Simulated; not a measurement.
# VSi2As4 bilayer (AB) in a perpendicular field, part 2 of 3

Aim: how the VSi2As4 bilayer (AB) screens a field along its normal, and what the field does to its bands. A positive field points along +c.

Plane-wave DFT, PBE-D3(BJ), built-in PAW (the session's first sound run).

So far. Step 2 (Relaxing the slab): The lattice constant a goes from 3.630 to 3.583 Å.

## Step 3: Single point, field 0

A sawtooth potential applies the field, turning back in the middle of the vacuum. With the dipole correction the typed value is the field outside the slab. The induced dipole is small, so the SCF threshold is tight.

The cell differs from the one that the last finished run ended in (c 72.557 → 40.602 Å).

The input, input.yaml:

```yaml
crystal:
  lattice:
    - [3.5828257926, 0.0, 0.0]
    - [-1.7914128963, 3.1028181537, 0.0]
    - [0.0, 0.0, 40.6016905031]
  atoms:
    - { symbol: As, position: [0.0, 0.0, 0.2216656471] }
    - { symbol: Si, position: [0.3333333333, 0.6666666667, 0.2493311126], spin: 0.01 }
    - { symbol: As, position: [0.3333333333, 0.6666666667, 0.3071319716], spin: -0.04 }
    - { symbol: V, position: [0.0, 0.0, 0.3425078795], spin: 0.83 }
    - { symbol: As, position: [0.3333333333, 0.6666666667, 0.3777406344], spin: -0.04 }
    - { symbol: Si, position: [0.3333333333, 0.6666666667, 0.4354848667], spin: 0.01 }
    - { symbol: As, position: [0.0, 0.0, 0.4631447432] }
    - { symbol: As, position: [0.3333333333, 0.6666666667, 0.536872606] }
    - { symbol: Si, position: [0.6666666667, 0.3333333333, 0.5644671067], spin: -0.01 }
    - { symbol: As, position: [0.6666666667, 0.3333333333, 0.6222583046], spin: 0.04 }
    - { symbol: V, position: [0.3333333333, 0.6666666667, 0.6575035299], spin: -0.82 }
    - { symbol: As, position: [0.6666666667, 0.3333333333, 0.6928624748], spin: 0.04 }
    - { symbol: Si, position: [0.6666666667, 0.3333333333, 0.7506675252], spin: -0.01 }
    - { symbol: As, position: [0.3333333333, 0.6666666667, 0.7783343529] }
magnetization:
  spin_polarized: true
kpoints:
  mp_grid: { grid: [18, 18, 1] }
  band_path:
    path: [[0, 0, 0], [0.5, 0, 0], [0.33333333, 0.33333333, 0], [0, 0, 0]]
    npoints: 16
hamiltonian:
  xc: pbe
  dispersion: d3bj
scf:
  occupations: { method: fermi_dirac, width: 0.05 }
  convergence: { dr2_threshold: 1.0e-10 }
efield:
  axis: 3
  dipole_correction: true
  ramp_position: 0.97
  ramp_width: 0.06
  amplitude: 0
output:
  dos: { projected: true, e_range: [-6, 5] }
  bader: true
  write_potential: true
  write_density: true
  volumetric_format: npy
  elf: true
```

Command:

```
$ dft run input.yaml --threads 4 --pin off --max-ram 12288MiB --backend cpu --events-out ev --progress --plain --runs-dir out
```

Numbers of over 12 decimals in the logs are rounded to 6 here.

The log of the run:

```text
[...]
Crystal: 14 atoms, lattice volume = 451.363 Å³
Basis set: ecut = 420 eV, 8649 PW (Γ)
Bands: 99, of which v1, the nominal top of the filled ones, is band 81 counted from 1 (80 counted from 0)
Symmetry: 6 space group operations
k-points: 37 of 324 (time reversal used)
[...]
Starting moments: Σ|m| = 1.85 μB on 10 of 14 sites
[...]
SCF iter   1: F=—  HF=-47213.884799 eV  |F-HF|=—  |Δ(HF+E_count)|=         —  Δρ=1.64e-2 (↑1.64e-2 ↓1.64e-2)  dr2=5.47e0  dr2_m=2.24e-1  M=0.007 μB ∫|m|=1.002 μB  β_m=0.30  ethr=3.10e-3  p=0.000 e·Å  D=5.58e-10 V/Å  ΔV_dip=-0.00 eV  dr2_dipole=3.19e-4  V_vac-E_F(+/−)=6.04/6.04 eV  ⟨swp⟩=7.6  Hψ=28823  notcnv=0  defer=63
[...]
efield: sawtooth ramp at fractional position 0.9700 (set: `efield.ramp_position`, or a place that a band, a saddle search or an elastic batch's reference lends), width 0.0600; the density the first Hamiltonian is built on has a dipole p = 0.000 e·Å; the dipole correction subtracts the counter field D = 5.58e-10 V/Å, which shifts the + side's vacuum level by -0.00 eV against the − side's; the planar-averaged density in the ramp window peaks in size at 6.8e-7 e/Å³
[...]
SCF iter   2: F=—  HF=-47218.431057 eV  |F-HF|=—  |Δ(HF+E_count)|=    4.55e0  Δρ=1.02e-2 (↑1.02e-2 ↓1.02e-2)  dr2=1.88e0  dr2_m=5.05e-2  M=0.010 μB ∫|m|=1.247 μB  β_m=0.50  ethr=3.10e-3  p=-0.000 e·Å  D=-1.83e-4 V/Å  ΔV_dip=0.01 eV  dr2_dipole=6.05e-5  V_vac-E_F(+/−)=5.63/5.62 eV  ⟨swp⟩=2.0  Hψ=9137  notcnv=0  defer=573
density mixer auto → msr1: a metal under ldos (density of states about μ 0.75 of a free-electron gas's, 118 screened modes)
SCF iter   3: F=—  HF=-47223.588162 eV  |F-HF|=—  |Δ(HF+E_count)|=    5.16e0  Δρ=3.81e-3 (↑3.81e-3 ↓3.81e-3)  dr2=6.78e-2  dr2_m=3.84e-2  M=0.017 μB ∫|m|=1.825 μB  β_m=0.69  ethr=1.16e-3  p=0.000 e·Å  D=6.73e-5 V/Å  ΔV_dip=-0.00 eV  dr2_dipole=3.11e-5  V_vac-E_F(+/−)=5.07/5.07 eV  ⟨swp⟩=2.9  Hψ=9922  notcnv=0  defer=573
[...]
SCF iter  16: F=-47223.986106 eV  HF=-47223.986106 eV  |F-HF|=2.11e-10  |Δ(HF+E_count)|=  6.55e-11  Δρ=4.63e-8 (↑4.63e-8 ↓3.20e-8)  dr2=7.87e-11  dr2_m=2.63e-12  M=0.008 μB ∫|m|=2.421 μB  ethr=1.00e-12  p=-0.000 e·Å  D=-1.99e-4 V/Å  ΔV_dip=0.01 eV  dr2_dipole=5.82e-12  V_vac-E_F(+/−)=4.97/4.96 eV  ⟨swp⟩=11.4  Hψ=27752  notcnv=0
SCF 1 converged in 16 iterations: F = -47223.986106 eV  dr2 = 7.87e-11
[...]
NSCF: frozen V_eff on 49 k-points
efield: sawtooth ramp at fractional position 0.9700 (kept from the solve that this one continues, or follows in the run), width 0.0600; the density the first Hamiltonian is built on has a dipole p = -0.000 e·Å; the dipole correction subtracts the counter field D = -1.99e-4 V/Å, which shifts the + side's vacuum level by +0.01 eV against the − side's; the planar-averaged density in the ramp window peaks in size at 8.8e-7 e/Å³
SCF converged after 16 iterations
Magnetization: 0.0079 μB (81.0039 up, 80.9961 down)
Absolute magnetization: 2.4133 μB (∫|ρ↑−ρ↓|, with the PAW one-centre terms)
[...]
Per-site moments (μB) at R_I (Å): [(-0.00020466, 0.970963), (0.00845313, 0.968060), (-0.040376, 0.968060), (0.830400, 1.037439), (-0.040020, 0.967112), (0.00845079, 0.967112), (6.792575537582786e-5, 0.970918), (0.000843967, 0.970396), (-0.00810301, 0.967898), (0.039867, 0.967898), (-0.824450, 1.037557), (0.039966, 0.968130), (-0.0083344, 0.968130), (0.000221105, 0.970973)]
Free energy (F): -47223.986106 eV
[...]
Internal energy: -47223.970218 eV  (E = F + TS)
E sigma→0 (E₀):  -47223.978162 eV
Entropy (-TS):   -0.015888 eV (-1.135 meV/atom)
Fermi energy:    4.005040 eV
Dipole field:    D = -0.000196 V/Å  (p = -0.000490 e·Å, saw-weighted, corrected)
Work function:   Φ+ = 4.9680 eV   Φ− = 4.9600 eV
Levels:          The Fermi level and band energies are counted from a zero that moves with the ramp; work functions are not
[...]
--- Band table (eV; the first three rows and the last of 74) ---
  k-point 0 ↑: bands = [... 77 lower, 3.6592, 3.8974, 3.8974, 4.0011, 4.8776, 6.6942, 6.6942, 6.7074, ... 14 higher]
  k-point 1 ↑: bands = [... 77 lower, 3.5971, 3.8192, 3.8469, 4.0031, 4.8778, 6.5275, 6.5668, 6.6174, ... 14 higher]
  k-point 2 ↑: bands = [... 77 lower, 3.5050, 3.6494, 3.7127, 3.9435, 4.8272, 6.1556, 6.1673, 6.3204, ... 14 higher]
  k-point 36 ↓: bands = [... 77 lower, 2.3580, 3.0440, 3.0575, 3.9850, 4.3187, 4.7059, 4.8841, 5.4619, ... 14 higher]
--- Bader charges: 14 sites ---
  site symbol  charge [e]  shift [e]    m [muB]
     0     As     -0.7772     0.0092     0.0013
     1     Si      1.0557     0.0117     0.0122
     2     As     -0.8336     0.0023    -0.0142
     3      V      1.1112     0.0003     0.9342
     4     As     -0.8304     0.0022    -0.0128
     5     Si      1.0532     0.0118     0.0124
     6     As     -0.7796     0.0094     0.0015
     7     As     -0.7775     0.0096    -0.0002
     8     Si      1.0528     0.0119    -0.0120
     9     As     -0.8305     0.0022     0.0128
    10      V      1.1110     0.0003    -0.9274
    11     As     -0.8329     0.0023     0.0134
    12     Si      1.0551     0.0116    -0.0121
    13     As     -0.7772     0.0092    -0.0013
  estimated error of the sums over rays = 6.6e-4 e
```

Run time: 5.8 min. Hardware: 4 threads of Arm Neoverse V1, shared host; peak memory 3.6 GiB.

Numbers from this step:

```yaml
energy_at_zero_smearing: -47223.9782 eV
total_moment: 0.007896 μB
work_function_upper_face: 4.968 eV
dipole_along_the_normal: -4.90e-4 e·Å
```

Running mean over a fixed 2.7 Å (it still follows the layers) of the planar mean; the ramp of the sawtooth is left out. Electron's electrostatic potential energy less the Fermi level against z:

```
z (Å)  electron's electrostatic potential energy less the Fermi level (eV)
    4                                                                 4.96
    5                                                                 4.96
    6                                                                 4.91
    7                                                                 4.05
    8                                                                 1.20
    9                                                                -3.87
   10                                                                -4.85
   11                                                                -3.39
   12                                                                -1.40
   13                                                                -4.15
   14                                                                -5.12
   15                                                                -3.62
   16                                                                -1.41
   17                                                                -3.93
   18                                                                -5.21
   19                                                                -3.07
   20                                                                0.419
   21                                                               -0.247
   22                                                                -4.77
   23                                                                -4.61
   24                                                                -2.75
   25                                                                -1.76
   26                                                                -4.58
   27                                                                -5.01
   28                                                                -2.90
   29                                                                -1.62
   30                                                                -4.19
   31                                                                -5.30
   32                                                                -1.81
   33                                                                 2.48
   34                                                                 4.67
   35                                                                 4.95
   36                                                                 4.97
   37                                                                 4.97
```

The density of states has structure finer than the step of the table below, so its rows give means over 0.2 eV, whole bins alone (the curve runs from -6 to 1.99 eV). Peaks (eV: height): total -3.96: 15.6, -2.72: 15.6, -1.86: 23.4, -1.34: 16.1, -1.26: 16.3, -0.93: 22.0, 1.86: 18.9; up -3.96: 7.67, -2.72: 7.57, -1.86: 11.7, -1.34: 8.24, -1.26: 7.85, -0.93: 12.8, 1.86: 9.09; down -2.72: 8.06, -1.86: 11.6, -1.37: 7.93, -1.26: 8.50, -0.93: 9.15, 1.80: 9.31, 1.86: 9.80.

The density of states by energy, zero at the Fermi level; means over each step; values in states/eV a cell:

```
energy (eV)  total     up   down
       -5.8  0.934  0.467  0.467
       -5.6   1.85  0.928  0.925
       -5.4   1.93  0.961  0.965
       -5.2  0.842  0.421  0.420
       -5.0   3.48   1.72   1.76
       -4.8   9.51   4.60   4.91
       -4.6   6.21   3.22   3.00
       -4.4   6.30   3.17   3.13
       -4.2   5.69   2.90   2.78
       -4.0   8.50   4.27   4.23
       -3.8   8.17   4.09   4.08
       -3.6   5.23   2.63   2.60
       -3.4   6.69   3.34   3.35
       -3.2   7.53   3.85   3.68
       -3.0   5.82   2.93   2.89
       -2.8   9.46   4.72   4.75
       -2.6   12.4   6.18   6.23
       -2.4   9.70   4.81   4.90
       -2.2   11.1   5.53   5.54
       -2.0   8.88   4.46   4.42
       -1.8   12.0   5.90   6.07
       -1.6   9.50   4.69   4.82
       -1.4   13.4   6.73   6.64
       -1.2   13.2   6.57   6.68
       -1.0   14.3   7.30   7.03
       -0.8   8.22   4.13   4.09
       -0.6   7.40   3.74   3.66
       -0.4   5.95   2.91   3.04
       -0.2   2.91   1.46   1.45
        0.0   1.67  0.728  0.941
        0.2   2.06   1.03   1.03
        0.4   4.72   2.36   2.35
        0.6   4.00   2.10   1.90
        0.8   5.19   2.89   2.30
        1.0   4.05   2.05   2.00
        1.2   2.51   1.32   1.19
        1.4   5.98   2.77   3.20
        1.6   7.98   3.92   4.06
        1.8   15.6   7.82   7.75
```

Projected DOS per atom over height of the atomic layer and energy from the Fermi level. Layers: As Si As V As Si As As Si As V As Si As from below.

Ten even steps from '0' (0.01 states/eV) to '9' (3.33 states/eV), each cell a mean:
```
11191111119111
00040100004000
00030000003000
00050000005000
00040000004000
00010000002000
00050000005000
10141011024101
20353022035402
30343022034302
31222122122213
21212122121212
21212122121222
11111111111111
11111111111111
11101111110111
11211111111211
01101110110110
11102211120111
00000000000000
00000000000000
00000000000000
```
Columns: height of the atomic layer (Å) from 9 to 31.6 (not evenly spaced); rows upwards: energy from the Fermi level (eV) from -5.96 to 1.96.

Projected DOS per atom, spin up over height of the atomic layer and energy from the Fermi level. Layers: As Si As V As Si As As Si As V As Si As from below.

Ten even steps from '0' (0.00 states/eV) to '9' (2.20 states/eV), each cell a mean:
```
11141110109011
00020000003000
00040000000000
00050000002000
00010000005000
00010000001000
00060000001000
00041011022100
10232011034301
20242011022102
21121011011112
21111122111112
21112122121212
11111111010101
10111011010101
00001011010101
11101111010111
00101000010100
11101111110111
00000000000000
00000000000000
00000000000000
```
Columns: height of the atomic layer (Å) from 9 to 31.6 (not evenly spaced); rows upwards: energy from the Fermi level (eV) from -5.96 to 1.96.

Projected DOS per atom, spin down over height of the atomic layer and energy from the Fermi level. Layers: As Si As V As Si As As Si As V As Si As from below.

Ten even steps from '0' (0.00 states/eV) to '9' (2.23 states/eV), each cell a mean:
```
11090101115111
00030100002000
00000000004000
00020000005000
00050000001000
00010000001000
00010000006000
00121011013000
10343011024201
20122011024202
21111011012112
21111121111112
21112122121112
10101011111101
10101011010101
10101011010001
11101011110111
00101000010100
11101111110111
00000000000000
00000000000000
00000000000000
```
Columns: height of the atomic layer (Å) from 9 to 31.6 (not evenly spaced); rows upwards: energy from the Fermi level (eV) from -5.96 to 1.96.

Deep bands are left out, so band numbers here count from the lowest band kept and differ from the log's. The electronic bands at the labelled points (eV, zero at the Fermi level; # counts the bands kept):

```
  point  up #20  up #21  up #22  up #23  down #20  down #21  down #22  down #23
      Γ   -0.11   -0.11    0.00    0.87     -0.11     -0.11      0.01      0.87
halfway   -0.81   -0.78   -0.45    0.44     -0.81     -0.78     -0.43      0.43
      M   -0.80   -0.63   -0.47   -0.07     -0.80     -0.62     -0.47     -0.07
halfway   -1.20   -1.04   -0.31    0.40     -1.20     -1.05     -0.31      0.41
      K   -0.98   -0.93   -0.04    0.30     -0.96     -0.95     -0.02      0.31
halfway   -0.93   -0.82   -0.48    0.42     -0.94     -0.83     -0.47      0.42
      Γ   -0.11   -0.11    0.00    0.87     -0.11     -0.11      0.01      0.87
```

Spin density in the ca plane at fractional y = 0.667, with atoms of Si and As and V within 0.2 Å of it.

Ten even steps from '0' (-0.014 e/Å³) to '9' (0.052 e/Å³), each cell a mean:
```
22222222222222222111223696322112222222222222
22222222222222222222223796322222222222222222
22222222222222222111113675211111222222222222
22222222222222222110001343100011222222222222
22222222222222222210000221001012222222222222
22222222222222233222420111024223322222222222
22222222222222233211210111012122322222222222
22222222222222222210001232000012222222222222
22222222222222222111012464210111222222222222
```
Columns run along c (16.0 Å, from fractional 0.13 to 0.52 of the cell), rows up along a (3.6 Å). Atoms in or near the plane, at fractional coordinates: Si at (0.25, 0.33), As at (0.31, 0.33), As at (0.38, 0.33), Si at (0.44, 0.33).

Valence density in the ca plane at fractional y = 0.667, with atoms of Si and As and V within 0.2 Å of it. It is the smooth field of the valence electrons, not physical close to the nuclei.

Ten steps, logarithmic in the rise over the least value, from '0' (0 e/Å³) to '9' (24 e/Å³), each cell a mean:
```
11111000000111110011111111111110011111100000
11111000000111110011221111112110011111000000
11111000001111110011111111111110011111110000
22110000122221100001111222111100001122221000
12100001246642100000113566311000001246742100
11100001369962100000014788410000001269973100
11100001258852100000013787410000001258862100
22110000134432100000112444211000001234431000
11110000011221110001111111111100001122110000
```
Columns run along c (16.0 Å, from fractional 0.44 to 0.84 of the cell), rows up along a (3.6 Å). Atoms in or near the plane, at fractional coordinates: As at (0.54, 0.33), V at (0.66, 0.33), As at (0.78, 0.33).

Electrostatic potential energy in the ca plane at fractional y = 0.667, with atoms of Si and As and V within 0.2 Å of it. With pseudopotentials it is smooth inside the atoms' cores, unlike the true potential.

Ten even steps from '0' (-26 eV) to '9' (9 eV), each cell a mean:
```
87778999998887778987778888877789887778899999
87678999999877678887678898876788877778999999
87778999988887788988788888887889987788889999
57889999864467899999887534788999998864468999
03789999646636899999983000379999998636746899
01689998569964899999971020069999998559974899
02689998559955899999972000179999998549965899
25789999744347899999985101589999998743447999
77888999987678889998888767888899988877789999
```
Columns run along c (16.0 Å, from fractional 0.44 to 0.84 of the cell; values clipped at the 3rd and 97th percentile), rows up along a (3.6 Å). Atoms in or near the plane, at fractional coordinates: As at (0.54, 0.33), V at (0.66, 0.33), As at (0.78, 0.33).

The work function of the upper face is 4.97 eV.

## Step 4: Single point, field 0.1 V/Å

Edit input.yaml of step 3 so:

```diff
@@ -38,6 +38,4 @@
   ramp_width: 0.06
-  amplitude: 0
+  amplitude: 0.1
 output:
-  dos: { projected: true, e_range: [-6, 5] }
-  bader: true
   write_potential: true
@@ -45,2 +43 @@
   volumetric_format: npy
-  elf: true
```

The log of the run:

```text
[...]
Crystal: 14 atoms, lattice volume = 451.363 Å³
Basis set: ecut = 420 eV, 8649 PW (Γ)
Bands: 99, of which v1, the nominal top of the filled ones, is band 81 counted from 1 (80 counted from 0)
Symmetry: 6 space group operations
k-points: 37 of 324 (time reversal used)
[...]
Starting moments: Σ|m| = 1.85 μB on 10 of 14 sites
[...]
k-point 1 ↑: bands = [... 77 lower, 3.5859, 3.8254, 3.8544, 4.0001, 4.8855, 6.5178, 6.5562, 6.6258, ... 14 higher]
  k-point 2 ↑: bands = [... 77 lower, 3.4973, 3.6551, 3.7197, 3.9396, 4.8346, 6.1478, 6.1549, 6.3345, ... 14 higher]
  k-point 36 ↓: bands = [... 77 lower, 2.3718, 3.0420, 3.0590, 3.9892, 4.3228, 4.6997, 4.8897, 5.4518, ... 14 higher]
[key lines of the parts left out:]
SCF converged after 16 iterations
Magnetization: 0.0049 μB (81.0025 up, 80.9975 down)
Free energy (F): -47223.993617 eV
Fermi energy:    4.004970 eV
Dipole field:    D = 0.060426 V/Å  (p = 0.150726 e·Å, saw-weighted, corrected)
```

Run time: 5.1 min. Hardware: 4 threads; peak memory 3.6 GiB; 20 min of CPU time.

The dipole is 0.151 e·Å.

## Step 5: Atoms held, field -0.1 V/Å

Edit input.yaml of step 4 so:

```diff
@@ -38,3 +38,3 @@
   ramp_width: 0.06
-  amplitude: 0.1
+  amplitude: -0.1
 output:
```

The log of the run:

```text
[...]
Crystal: 14 atoms, lattice volume = 451.363 Å³
Basis set: ecut = 420 eV, 8649 PW (Γ)
Bands: 99, of which v1, the nominal top of the filled ones, is band 81 counted from 1 (80 counted from 0)
Symmetry: 6 space group operations
k-points: 37 of 324 (time reversal used)
[...]
Starting moments: Σ|m| = 1.85 μB on 10 of 14 sites
[...]
k-point 1 ↑: bands = [... 77 lower, 3.6088, 3.8124, 3.8390, 4.0059, 4.8693, 6.5344, 6.5775, 6.6085, ... 14 higher]
  k-point 2 ↑: bands = [... 77 lower, 3.5120, 3.6432, 3.7053, 3.9471, 4.8190, 6.1576, 6.1839, 6.3047, ... 14 higher]
  k-point 36 ↓: bands = [... 77 lower, 2.3708, 3.0288, 3.0729, 3.9802, 4.3142, 4.7113, 4.8780, 5.4711, ... 14 higher]
[key lines of the parts left out:]
SCF converged after 16 iterations
Magnetization: 0.0108 μB (81.0054 up, 80.9946 down)
Free energy (F): -47223.993716 eV
Fermi energy:    4.004557 eV
Dipole field:    D = -0.060817 V/Å  (p = -0.151702 e·Å, saw-weighted, corrected)
```

The job ended after 5.3 min (4 threads; peak memory 3.6 GiB; 21 min of CPU time).

The dipole is -0.152 e·Å.

(Part 2 of 3 ends here.)

[Logs are printed without paths, hosts, clocks, repeated set-up lines and the standing remarks that a program may print on its own settings, such as how far it seeks lower states.]

[Hosts, paths, dates, database ids (printed as entryN), source tags and the programs' standing remarks are cut or masked in the printed files.]

[Maps of the electrostatic potential energy from the program leave out the sawtooth potential of an applied field or a dipole correction, so their vacuum need not be flat; planar profiles and work functions include it.]

[The density of states shown here was stored with 400 of the rows of the run's finer table, so its peaks can read low, often by over a quarter, or be missed, and its means over a window can be off by a tenth or more.]
